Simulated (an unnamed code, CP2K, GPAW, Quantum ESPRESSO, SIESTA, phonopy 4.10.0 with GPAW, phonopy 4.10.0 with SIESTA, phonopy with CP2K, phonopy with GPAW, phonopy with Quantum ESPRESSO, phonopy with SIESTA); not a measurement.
# K3HO (Pm-3m): frozen phonons in the unit cell, part 2 of 3

Aim: the zone-centre modes of K3HO (Pm-3m) from the forces on displaced atoms, in more than one program.

Quantum ESPRESSO 7.5; DFT LDA, plane waves, GBRV ultrasoft pseudopotentials (first level; the others are named where they enter).

So far, highest optical zone-centre mode (no LO-TO term) (cm⁻¹): step 5 (from forces to phonons, Quantum ESPRESSO LDA (own cell)) 293.

The structure was built from a prototype and need not be the compound's stable phase.

### 7. Force constants by phonopy, GPAW LDA

Level of this step: DFT LDA, scalar-relativistic, plane waves, GPAW PAW setups (phonopy 4.10.0 with GPAW).

phonons.py

```python
import numpy as np
import phonopy

ph = phonopy.load('phonopy_disp.yaml', produce_fc=False, is_nac=False)
f = np.load('forces.npy')
ph.forces = f - f.mean(axis=1, keepdims=True)
ph.produce_force_constants()
ph.symmetrize_force_constants()
ph.run_qpoints([[0, 0, 0]])
print('THz', np.round(ph.qpoints.frequencies[0], 3))
ph.set_irreps([0, 0, 0], degeneracy_tolerance=0.05)
ph.show_irreps()
```

The run is started by

```bash
> python phonons.py
```

The program printed:

```text
THz [-5.052 -5.052 -5.052 -0.98  -0.98  -0.98  -0.     0.     0.     6.107
  6.107  6.107  8.812  8.812  8.812]

-------------------------------
  Irreducible representations
-------------------------------
q-point: [0. 0. 0.]
Point group: m-3m
Point group at q-point: m-3m

Original rotation matrices:

     1         2         3         4         5         6
 --------  --------  --------  --------  --------  --------
  1  0  0  -1  0  0   0 -1  0   0  1  0  -1  0  0   1  0  0
  0  1  0   0 -1  0   1  0  0  -1  0  0   0 -1  0   0  1  0
  0  0  1   0  0 -1   0  0  1   0  0 -1   0  0  1   0  0 -1

     7         8         9        10        11        12
 --------  --------  --------  --------  --------  --------
  0  1  0   0 -1  0   1  0  0  -1  0  0   0 -1  0   0  1  0
 -1  0  0   1  0  0   0 -1  0   0  1  0  -1  0  0   1  0  0
  0  0  1   0  0 -1   0  0 -1   0  0  1   0  0 -1   0  0  1

    13        14        15        16        17        18
 --------  --------  --------  --------  --------  --------
 -1  0  0   1  0  0   0  1  0   0 -1  0   0  0  1   0  0 -1
  0  1  0   0 -1  0   1  0  0  -1  0  0   1  0  0  -1  0  0
  0  0 -1   0  0  1   0  0 -1   0  0  1   0  1  0   0 -1  0

    19        20        21        22        23        24
 --------  --------  --------  --------  --------  --------
  0  0  1   0  0 -1   0  0  1   0  0 -1   0  0  1   0  0 -1
  0 -1  0   0  1  0  -1  0  0   1  0  0   0  1  0   0 -1  0
  1  0  0  -1  0  0   0 -1  0   0  1  0  -1  0  0   1  0  0

    25        26        27        28        29        30
 --------  --------  --------  --------  --------  --------
  0  0 -1   0  0  1   0  0 -1   0  0  1   0  0 -1   0  0  1
  1  0  0  -1  0  0   0 -1  0   0  1  0  -1  0  0   1  0  0
  0 -1  0   0  1  0  -1  0  0   1  0  0   0  1  0   0 -1  0

    31        32        33        34        35        36
 --------  --------  --------  --------  --------  --------
  0  0 -1   0  0  1   0  1  0   0 -1  0   1  0  0  -1  0  0
[...]
37        38        39        40        41        42
 --------  --------  --------  --------  --------  --------
[...]
43        44        45        46        47        48
 --------  --------  --------  --------  --------  --------
[...]
Transformation matrix:

 1.000  0.000  0.000
 0.000  1.000  0.000
 0.000  0.000  1.000

Rotation matrices after transformation matrix:

     E         i        C4        S4       C4^2       sgh
 --------  --------  --------  --------  --------  --------
[...]
C4        S4       C4^2       sgh       C2        sgd
 --------  --------  --------  --------  --------  --------
[...]
C4^2       sgh       C2        sgd       C3        S6
 --------  --------  --------  --------  --------  --------
[...]
C2        sgd       C3        S6        C4        S4
 --------  --------  --------  --------  --------  --------
[...]
C3        S6        C2        sgd       C3        S6
 --------  --------  --------  --------  --------  --------
[...]
C4        S4        C3        S6        C4        S4
 --------  --------  --------  --------  --------  --------
[...]
0  1  0   0 -1  0   0  0  1   0  0 -1   0  0  1   0  0 -1
  1  0  0  -1  0  0   1  0  0  -1  0  0   0 -1  0   0  1  0

    C3        S6        C2        sgd       C3        S6
 --------  --------  --------  --------  --------  --------
  0 -1  0   0  1  0  -1  0  0   1  0  0   0 -1  0   0  1  0
  0  0  1   0  0 -1   0  0  1   0  0 -1   0  0 -1   0  0  1
 -1  0  0   1  0  0   0  1  0   0 -1  0   1  0  0  -1  0  0

    C2        sgd       C3        S6        C4        S4
 --------  --------  --------  --------  --------  --------
 -1  0  0   1  0  0   0  1  0   0 -1  0   1  0  0  -1  0  0
  0  0 -1   0  0  1   0  0 -1   0  0  1   0  0 -1   0  0  1
  0 -1  0   0  1  0  -1  0  0   1  0  0   0  1  0   0 -1  0

Character table:

  1 (  -5.052): T1u
    ( 3,   0.0) ( 3, 180.0) ( 1,   0.0) ( 1, 180.0) ( 1, 180.0) ( 1,   0.0)
    ( 1,   0.0) ( 1, 180.0) ( 1, 180.0) ( 1,   0.0) ( 1, 180.0) ( 1,   0.0)
    ( 1, 180.0) ( 1,   0.0) ( 1, 180.0) ( 1,   0.0) ( 0,   0.0) ( 0,   0.0)
    ( 1, 180.0) ( 1,   0.0) ( 0,   0.0) ( 0,   0.0) ( 1,   0.0) ( 1, 180.0)
    ( 0,   0.0) ( 0,   0.0) ( 1, 180.0) ( 1,   0.0) ( 0,   0.0) ( 0,   0.0)
    ( 1,   0.0) ( 1, 180.0) ( 0,   0.0) ( 0,   0.0) ( 1,   0.0) ( 1, 180.0)
    ( 0,   0.0) ( 0,   0.0) ( 1, 180.0) ( 1,   0.0) ( 0,   0.0) ( 0,   0.0)
    ( 1, 180.0) ( 1,   0.0) ( 0,   0.0) ( 0,   0.0) ( 1,   0.0) ( 1, 180.0)

  4 (  -0.980): T2u
    ( 3,   0.0) ( 3, 180.0) ( 1, 180.0) ( 1,   0.0) ( 1, 180.0) ( 1,   0.0)
    ( 1, 180.0) ( 1,   0.0) ( 1, 180.0) ( 1,   0.0) ( 1,   0.0) ( 1, 180.0)
    ( 1, 180.0) ( 1,   0.0) ( 1,   0.0) ( 1, 180.0) ( 0,   0.0) ( 0,   0.0)
    ( 1,   0.0) ( 1, 180.0) ( 0,   0.0) ( 0,   0.0) ( 1, 180.0) ( 1,   0.0)
    ( 0,   0.0) ( 0,   0.0) ( 1,   0.0) ( 1, 180.0) ( 0,   0.0) ( 0,   0.0)
    ( 1, 180.0) ( 1,   0.0) ( 0,   0.0) ( 0,   0.0) ( 1, 180.0) ( 1,   0.0)
    ( 0,   0.0) ( 0,   0.0) ( 1,   0.0) ( 1, 180.0) ( 0,   0.0) ( 0,   0.0)
    ( 1,   0.0) ( 1, 180.0) ( 0,   0.0) ( 0,   0.0) ( 1, 180.0) ( 1,   0.0)

  7 (  -0.000): T1u
[...]
10 (   6.107): T1u
[...]
13 (   8.812): T1u
    ( 3,   0.0) ( 3, 180.0) ( 1,   0.0) ( 1, 180.0) ( 1, 180.0) ( 1,   0.0)
    ( 1,   0.0) ( 1, 180.0) ( 1, 180.0) ( 1,   0.0) ( 1, 180.0) ( 1,   0.0)
    ( 1, 180.0) ( 1,   0.0) ( 1, 180.0) ( 1,   0.0) ( 0,   0.0) ( 0,   0.0)
    ( 1, 180.0) ( 1,   0.0) ( 0,   0.0) ( 0,   0.0) ( 1,   0.0) ( 1, 180.0)
    ( 0,   0.0) ( 0,   0.0) ( 1, 180.0) ( 1,   0.0) ( 0,   0.0) ( 0,   0.0)
    ( 1,   0.0) ( 1, 180.0) ( 0,   0.0) ( 0,   0.0) ( 1,   0.0) ( 1, 180.0)
    ( 0,   0.0) ( 0,   0.0) ( 1, 180.0) ( 1,   0.0) ( 0,   0.0) ( 0,   0.0)
    ( 1, 180.0) ( 1,   0.0) ( 0,   0.0) ( 0,   0.0) ( 1,   0.0) ( 1, 180.0)
```

Numbers from this step:

```yaml
highest_optical_zone_centre_mode_no_lo_to_term: 293.9 cm⁻¹
lowest_optical_zone_centre_mode: -168.5 cm⁻¹
```

No LO-TO term; unit eigenvectors of the mass-weighted matrix. The modes at Γ (shares of kinetic energy by element, %) (negative means imaginary):

```tsv
mode	frequency (cm⁻¹)	symmetry	H %	O %	K %
1	-168.5	T1u	60	11	29
2	-168.5	T1u	60	11	29
3	-168.5	T1u	60	11	29
4	-32.7	T2u	0	0	100
5	-32.7	T2u	0	0	100
6	-32.7	T2u	0	0	100
7	0.0	T1u	1	12	87
8	0.0	T1u	1	12	87
9	0.0	T1u	1	12	87
10	203.7	T1u	38	10	51
11	203.7	T1u	38	10	51
12	203.7	T1u	38	10	51
13	293.9	T1u	1	66	32
14	293.9	T1u	1	66	32
15	293.9	T1u	1	66	32
```

The highest optical mode goes from 292.9 cm⁻¹ in the first level to 293.9 cm⁻¹ in the same cell.

### 8. Side by side: Quantum ESPRESSO LDA GBRV ultrasoft 45 (own cell) and GPAW LDA 650

Modes are matched by rank at each shared wavevector, so modes of unlike symmetry can be paired where their order differs.

Worked out from the results:

| Property | Result |
| --- | --- |
| root-mean-square difference | 1.35 cm⁻¹ |
| largest difference | 1.95 cm⁻¹ |

Mode numbers are those of the first run; the acoustic modes at Γ are left out. Frequencies side by side, by row:

```tsv
q (reciprocal lattice)	mode	Quantum ESPRESSO LDA GBRV ultrasoft 45 (own cell) (cm⁻¹)	GPAW LDA 650 (cm⁻¹)
0 0 0	1	-166.6	-168.5
0 0 0	2	-166.6	-168.5
0 0 0	3	-166.6	-168.5
0 0 0	4	-34.16	-32.69
0 0 0	5	-34.16	-32.69
0 0 0	6	-34.16	-32.69
0 0 0	10	204.1	203.7
0 0 0	11	204.1	203.7
0 0 0	12	204.1	203.7
0 0 0	13	292.9	293.9
0 0 0	14	292.9	293.9
0 0 0	15	292.9	293.9
```

The largest difference on the solved modes is 1.95 cm⁻¹, 0.67 % of the first level's highest frequency.

### 9. The level's own cell, SIESTA LDA DZP

A level has its own equilibrium cell, which is sought here; levels that aren't relaxed below take the first one's cell. Strictly confined atomic orbitals (DZP) keep the basis small; forces then carry an error of the basis and a ripple from the real-space grid.

This step: DFT LDA, numerical atomic orbitals (DZP), PseudoDojo norm-conserving pseudopotentials converted to PSML (SIESTA 5.4.2).

relax.py

```python
import os
import numpy as np
from ase.io import read, write
from ase.units import Rydberg
from ase.calculators.siesta import Siesta
from ase.calculators.siesta.parameters import Species
from ase.constraints import FixSymmetry
from ase.optimize import BFGS
from ase.filters import FrechetCellFilter

def calculator(label):
    return Siesta(label='siesta', directory=label, command='mpirun -n 2 siesta < PREFIX.fdf > PREFIX.out', xc='PW92', basis_set='DZP',
                  energy_shift=0.02 * Rydberg, mesh_cutoff=800 * Rydberg, spin='non-polarized', pseudo_path=os.path.abspath('pseudo'), symlink_pseudos=True,
                  species=[Species(symbol=e, basis_set='DZP', pseudopotential=e + '.psml') for e in ['H', 'O', 'K']],
                  fdf_arguments={'kgrid.MonkhorstPack': ['6 0 0 0.0', '0 6 0 0.0', '0 0 6 0.0'], 'SCF.DM.Tolerance': 1e-6, 'MaxSCFIterations': 200, 'SCF.MustConverge': True,
                                 'ElectronicTemperature': '0.01 eV', 'SCF.Mixer.Weight': 0.2, 'SCF.Mixer.History': 8, 'Diag.ParallelOverK': True,
                                 'Grid.CellSampling': ['0.5 0.5 0.0', '0.5 0.0 0.5', '0.0 0.5 0.5']})

atoms = read('POSCAR')
atoms.set_constraint(FixSymmetry(atoms, symprec=1e-3))
atoms.calc = calculator('relax')
opt = BFGS(FrechetCellFilter(atoms), trajectory='relax.traj')
if not opt.run(fmax=0.002, steps=80):
    raise RuntimeError('relaxation not converged')
print('cell', atoms.cell.cellpar().round(4), 'volume per atom', round(atoms.get_volume() / len(atoms), 4))
```

POSCAR

```
H  O  K 
 1.0000000000000000
     5.0046809000000012    0.0000000000000000    0.0000000000000000
     0.0000000000000000    5.0046809000000012    0.0000000000000000
     0.0000000000000000    0.0000000000000000    5.0046809000000012
 H   O   K  
   1   1   3
Direct
  0.0000000000000000  0.0000000000000000  0.0000000000000000
  0.5000000000000000  0.5000000000000000  0.5000000000000000
  0.5000000000000000  0.5000000000000000  0.0000000000000000
  0.5000000000000000  0.0000000000000000  0.5000000000000000
  0.0000000000000000  0.5000000000000000  0.5000000000000000
```

The run is started by

```bash
> python relax.py
```

The program printed:

```text
[clock times left out]
Step          Energy          fmax
BFGS:    0    -2901.817826        0.008533
BFGS:    1    -2901.817829        0.008402
BFGS:    2    -2901.817875        0.003860
BFGS:    3    -2901.817889        0.000048
cell [ 5.0102  5.0102  5.0102 90.     90.     90.    ] volume per atom 25.1531
```

Relaxation path:

```tsv
step	energy less that of the first step (eV)	volume (Å³)
1	0.0000	125.35
2	0.0000	125.36
3	0.0000	125.95
4	-0.0001	125.77
```

```tsv
conventional cell, symmetrised	before	after	change
a (Å)	5.005	5.010	+0.1 %
b (Å)	5.005	5.010	+0.1 %
c (Å)	5.005	5.010	+0.1 %
volume (Å³/atom)	25.07	25.15	+0.3 %
```

Final coordinates:

```cif
data_structure
_symmetry_space_group_name_H-M 'P 1'
_symmetry_Int_Tables_number 1
_cell_length_a 5.0102
_cell_length_b 5.0102
_cell_length_c 5.0102
_cell_angle_alpha 90.000
_cell_angle_beta 90.000
_cell_angle_gamma 90.000
_cell_volume 125.77
loop_
_atom_site_label
_atom_site_type_symbol
_atom_site_fract_x
_atom_site_fract_y
_atom_site_fract_z
_atom_site_occupancy
H1 H 0.00000 0.00000 0.00000 1
O2 O 0.50000 0.50000 0.50000 1
K3 K 0.50000 0.50000 0.00000 1
K4 K 0.50000 0.00000 0.50000 1
K5 K 0.00000 0.50000 0.50000 1
```

Numbers from this step:

```
volume per atom : 25.15 Å³
```

Its volume is 0.3 % above that of the first level.

### 10. Displaced cells, SIESTA LDA DZP (own cell)

forces.py

```python
import os
import numpy as np
from ase.io import read, write
from ase.units import Rydberg
from ase.calculators.siesta import Siesta
from ase.calculators.siesta.parameters import Species
from glob import glob

def calculator(label):
    return Siesta(label='siesta', directory=label, command='mpirun -n 2 siesta < PREFIX.fdf > PREFIX.out', xc='PW92', basis_set='DZP',
                  energy_shift=0.02 * Rydberg, mesh_cutoff=800 * Rydberg, spin='non-polarized', pseudo_path=os.path.abspath('pseudo'), symlink_pseudos=True,
                  species=[Species(symbol=e, basis_set='DZP', pseudopotential=e + '.psml') for e in ['H', 'O', 'K']],
                  fdf_arguments={'kgrid.MonkhorstPack': ['6 0 0 0.0', '0 6 0 0.0', '0 0 6 0.0'], 'SCF.DM.Tolerance': 1e-6, 'MaxSCFIterations': 200, 'SCF.MustConverge': True,
                                 'ElectronicTemperature': '0.01 eV', 'SCF.Mixer.Weight': 0.2, 'SCF.Mixer.History': 8, 'Diag.ParallelOverK': True,
                                 'Grid.CellSampling': ['0.5 0.5 0.0', '0.5 0.0 0.5', '0.0 0.5 0.5']})

forces = []
for name in sorted(glob('POSCAR-*')):
    atoms = read(name, format='vasp')
    atoms.calc = calculator(name.replace('POSCAR', 'disp'))
    forces.append(atoms.get_forces())
    print(name, 'energy', round(atoms.get_potential_energy(), 6), 'eV  largest force', round(float(abs(forces[-1]).max()), 5), 'eV/A', flush=True)
np.save('forces.npy', np.array(forces))
```

POSCAR

```
H  O  K 
 1.0000000000000000
     5.0101851000000002    0.0000000000000000    0.0000000000000000
     0.0000000000000000    5.0101851000000002    0.0000000000000000
     0.0000000000000000    0.0000000000000000    5.0101851000000002
 H   O   K  
   1   1   3
Direct
  0.0000000000000000  0.0000000000000000  0.0000000000000000
  0.5000000000000000  0.5000000000000000  0.5000000000000000
  0.5000000000000000  0.5000000000000000  0.0000000000000000
  0.5000000000000000  0.0000000000000000  0.5000000000000000
  0.0000000000000000  0.5000000000000000  0.5000000000000000
```

displace.py

```python
import phonopy
from phonopy.interface.calculator import read_crystal_structure, write_supercells_with_displacements

cell, info = read_crystal_structure('POSCAR', interface_mode='vasp')
ph = phonopy.Phonopy(cell, supercell_matrix=[1, 1, 1], primitive_matrix='P')
ph.generate_displacements(distance=0.02)
write_supercells_with_displacements('vasp', ph.supercell, ph.supercells_with_displacements)
ph.save('phonopy_disp.yaml')
print(len(ph.supercells_with_displacements), 'displaced supercells of', len(ph.supercell), 'atoms')
```

The run is started by

```bash
> python displace.py
> python forces.py
```

The program printed:

```text
POSCAR-001 energy -2901.817885 eV  largest force 0.0082 eV/A
POSCAR-002 energy -2901.816734 eV  largest force 0.11549 eV/A
POSCAR-003 energy -2901.817167 eV  largest force 0.10397 eV/A
```

Numbers from this step:

- net force left over, by displaced cell: 1.00e-5, 1.30e-4, 2.50e-4 eV/Å

The largest force components lie between 0.0082 and 0.12 eV/Å.

### 11. From forces to phonons, SIESTA LDA DZP (own cell)

phonons.py is that of step 7.

The run is started by

```bash
> python phonons.py
```

The program printed:

```text
THz [-5.046 -5.046 -5.046 -2.171 -2.171 -2.171 -0.     0.     0.     6.655
  6.655  6.655 11.134 11.134 11.134]

-------------------------------
  Irreducible representations
-------------------------------
q-point: [0. 0. 0.]
Point group: m-3m
Point group at q-point: m-3m

Original rotation matrices:

     1         2         3         4         5         6
 --------  --------  --------  --------  --------  --------
  1  0  0  -1  0  0   0 -1  0   0  1  0  -1  0  0   1  0  0
  0  1  0   0 -1  0   1  0  0  -1  0  0   0 -1  0   0  1  0
  0  0  1   0  0 -1   0  0  1   0  0 -1   0  0  1   0  0 -1

     7         8         9        10        11        12
 --------  --------  --------  --------  --------  --------
[...]
13        14        15        16        17        18
 --------  --------  --------  --------  --------  --------
[...]
37        38        39        40        41        42
[...]
43        44        45        46        47        48
[...]
Transformation matrix:

 1.000  0.000  0.000
 0.000  1.000  0.000
[...]
C2        sgd       C3        S6        C4        S4
[...]
C3        S6        C2        sgd       C3        S6
[...]
C4        S4        C3        S6        C4        S4
[...]
C3        S6        C2        sgd       C3        S6
 --------  --------  --------  --------  --------  --------
[...]
C2        sgd       C3        S6        C4        S4
 --------  --------  --------  --------  --------  --------
[...]
0  0 -1   0  0  1   0  0 -1   0  0  1   0  0 -1   0  0  1
  0 -1  0   0  1  0  -1  0  0   1  0  0   0  1  0   0 -1  0

Character table:

  1 (  -5.046): T1u
    ( 3,   0.0) ( 3, 180.0) ( 1,   0.0) ( 1, 180.0) ( 1, 180.0) ( 1,   0.0)
    ( 1,   0.0) ( 1, 180.0) ( 1, 180.0) ( 1,   0.0) ( 1, 180.0) ( 1,   0.0)
    ( 1, 180.0) ( 1,   0.0) ( 1, 180.0) ( 1,   0.0) ( 0,   0.0) ( 0,   0.0)
[...]
4 (  -2.171): T2u
[...]
7 (  -0.000): T1u
[...]
10 (   6.655): T1u
[...]
13 (  11.134): T1u
[...]
( 0,   0.0) ( 0,   0.0) ( 1, 180.0) ( 1,   0.0) ( 0,   0.0) ( 0,   0.0)
    ( 1, 180.0) ( 1,   0.0) ( 0,   0.0) ( 0,   0.0) ( 1,   0.0) ( 1, 180.0)
```

Worked out from the results:

```
highest optical zone-centre mode (no LO-TO term) : 371.4 cm⁻¹
lowest optical zone-centre mode                  : -168.3 cm⁻¹
```

No LO-TO term; unit eigenvectors of the mass-weighted matrix. Modes at Γ, with each element's share of the kinetic energy (negative means imaginary):

```tsv
mode	frequency (cm⁻¹)	symmetry	H %	O %	K %
1	-168.3	T1u	56	10	34
2	-168.3	T1u	56	10	34
3	-168.3	T1u	56	10	34
4	-72.4	T2u	0	0	100
5	-72.4	T2u	0	0	100
6	-72.4	T2u	0	0	100
7	0.0	T1u	1	12	87
8	0.0	T1u	1	12	87
9	0.0	T1u	1	12	87
10	222.0	T1u	42	8	50
11	222.0	T1u	42	8	50
12	222.0	T1u	42	8	50
13	371.4	T1u	1	70	29
14	371.4	T1u	1	70	29
15	371.4	T1u	1	70	29
```

Displacements in mode 2 (-168.3 cm⁻¹), the largest set to 1:
```
H1  -0.05 -0.18  1.00
O2   0.00 -0.02  0.10
K3   0.00  0.01  0.07
K4   0.00 -0.01 -0.07
K5   0.00  0.01 -0.07
```

Displacements in mode 4 (-72.4 cm⁻¹), the largest set to 1:
```
H1   0.00  0.00  0.00
O2   0.00  0.00  0.00
K3   0.03 -0.24  0.00
K4  -0.03  0.00  1.00
K5   0.00  0.24 -1.00
```

The highest optical mode goes from 293 cm⁻¹ in the first level to 371 cm⁻¹, in a cell 0.3 % larger, far more than the cell should explain.

### 12. Side by side: Quantum ESPRESSO LDA GBRV ultrasoft 45 (own cell) and SIESTA LDA DZP (own cell)

Numbers from this step:

- root-mean-square difference: 44.6 cm⁻¹
- largest difference: 78.55 cm⁻¹

Optical modes, paired by symmetry label. Frequencies side by side, by row:

```tsv
q (reciprocal lattice)	mode	Quantum ESPRESSO LDA GBRV ultrasoft 45 (own cell) (cm⁻¹)	SIESTA LDA DZP (own cell) (cm⁻¹)
0 0 0	1	-166.6	-168.3
0 0 0	2	-166.6	-168.3
0 0 0	3	-166.6	-168.3
0 0 0	4	-34.16	-72.41
0 0 0	5	-34.16	-72.41
0 0 0	6	-34.16	-72.41
0 0 0	10	204.1	222
0 0 0	11	204.1	222
0 0 0	12	204.1	222
0 0 0	13	292.9	371.4
0 0 0	14	292.9	371.4
0 0 0	15	292.9	371.4
```

The largest difference on the solved modes is 78.5 cm⁻¹, 27 % of the first level's highest frequency, on a mode that goes from 293 to 371 cm⁻¹.

(Part 2 of 3 ends here.)

[Host names and launcher messages were left out of these logs when they were recorded.]

[Logs are printed without paths, hosts, clocks, repeated set-up lines and the standing remarks that a program may print on its own settings, such as how far it seeks lower states.]

[Hosts, paths, dates, database ids (printed as entryN), source tags and the programs' standing remarks are cut or masked in the printed files.]
